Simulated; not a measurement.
## InSe monolayer: optical mode 3 A1' to A1 against strain, fitted and tested on a withheld row

System: InSe monolayer, 2 In and 2 Se in the cell. From the study “InSe monolayer under uniaxial strain along the armchair direction, normal to a, with the width clamped”.

Method: DFT PBEsol, scalar-relativistic, plane waves, PAW; PAW set soft_1. Settings shared by all rows: cutoff 420 eV, 9×9×1 k-mesh. The width is clamped, so the contraction across the strain that a free sheet shows is left out. These are harmonic frequencies at zero temperature: anharmonic shifts, linewidths and thermal expansion are left out. The starting cell was built on a prototype and not taken from a measurement. The PAW files were made for PBE; the program adapts parts of them to the functional of the run, but their partial waves stay those of PBE, an approximation that was not tested in this session. Only the zone centre was solved, so an instability at another wavevector cannot show here. In a sheet the LO-TO splitting vanishes at the zone centre, so no such term is missing here.

Optical modes are counted from below at rest and tracked from member to member by their patterns, and modes that stay within 0.3 cm⁻¹ of each other stand once; the cell is clamped and the atoms are relaxed.

Computed values, one withheld:

```csv
strain (%),optical mode 3 A1' to A1 (cm⁻¹)
-3,107.18
-2,106.77
-1,106.33
0,105.87
1,?
2,104.86
3,104.32
4,103.74
5,103.12
```

Q: Choose a law, fit it, and give the withheld optical mode 3 A1' to A1 (strain = 1 %).

**Law.** A mode that keeps its pattern shifts smoothly with strain, linearly at first; a cubic holds the slope and its change. In symbols, ω = c0 + c1 x + c2 x² + c3 x³, x in %, with optical mode 3 A1' to A1 in cm⁻¹.

**Fit.** Least squares on 8 rows gives c0 = 105.869, c1 = -0.47424, c2 = -0.013325 and c3 = -3.4512e-4.

```csv
strain (%),computed,fit,computed − fit
-3,107.18,107.181,-0.001
-2,106.77,106.767,0.003
-1,106.33,106.330,0.000
0,105.87,105.869,0.001
2,104.86,104.864,-0.004
3,104.32,104.317,0.003
4,103.74,103.737,0.003
5,103.12,103.122,-0.002
```

At zero strain the mode shifts by -0.474 cm⁻¹, or -0.448 %, for each percent of strain.

**Prediction.** At strain = 1 % the law predicts 105.381 cm⁻¹. The computed value is 105.38 cm⁻¹, within one unit of its last digit of the prediction. The row lies between fitted rows, so this is an interpolation. The miss is of the size of the rounding of the printed values.

Wall times in the study that this comes from, which may hold more runs than are used here (PBEsol, InSe, 4 atoms, k-mesh 9×9×1, cutoff 420 eV), all on 4 threads of Arm Neoverse V1, shared host:

| run | runs | wall time |
| --- | --- | --- |
| cell relaxation | 2 | 27 to 42 s each |
| DFPT phonons | 9 | 2.1 to 3 min each |
| relaxation of atoms | 8 | 46 to 55 s each |

[Logs are printed without paths, hosts, clocks, repeated set-up lines and the standing remarks that a program may print on its own settings, such as how far it seeks lower states.]

[Hosts, paths, dates, database ids (printed as entryN), source tags and the programs' standing remarks are cut or masked in the printed files.]
